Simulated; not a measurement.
# Calculated records

```
! title: A hypothetical structure for MgCoS4
! method: DFT, PBEsol, plane-wave PAW, files of the set soft_1, scalar-relativistic, ferromagnetic start, cell and ions relaxed at zero pressure; PAW set soft_1
! program: unnamed code
! settings: cutoff 420 eV, 7×7×7 k-mesh, Fermi-Dirac occupations, smearing width 0.05 eV, collinear spin, PAW set soft 1, starting moments 2 0 0 0 0 0 μB
! cost: 1 run, 15 min in all on 4 threads of Arm Neoverse V1, shared host (the runs of this entry)
! notes: The program’s warnings: seeded moment not kept.
! space group, relaxed: I-4m2
! conventional cell: a = 7.468, b = 7.468, c = 3.970 Å; α = 90.0°, β = 90.0°, γ = 90.0°
! volume per atom: 18.45 Å³ (guess 38.94)
! total moment: 0.00 μB in the cell of 6 atoms
CELL_PARAMETERS angstrom
-3.73409 3.73409 1.98514
3.73409 -3.73409 1.98514
3.73409 3.73409 -1.98514
ATOMIC_POSITIONS crystal
Co 0.75000 0.25000 0.50000
S 0.71792 0.47018 0.24797
S 0.53005 0.28208 0.75226
S 0.22221 0.46995 0.75203
S 0.52982 0.77779 0.24774
Mg 0.00000 0.00000 0.00000
```

[Logs are printed without paths, hosts, clocks, repeated set-up lines and the standing remarks that a program may print on its own settings, such as how far it seeks lower states.]

[Hosts, paths, dates, database ids (printed as entryN), source tags and the programs' standing remarks are cut or masked in the printed files.]
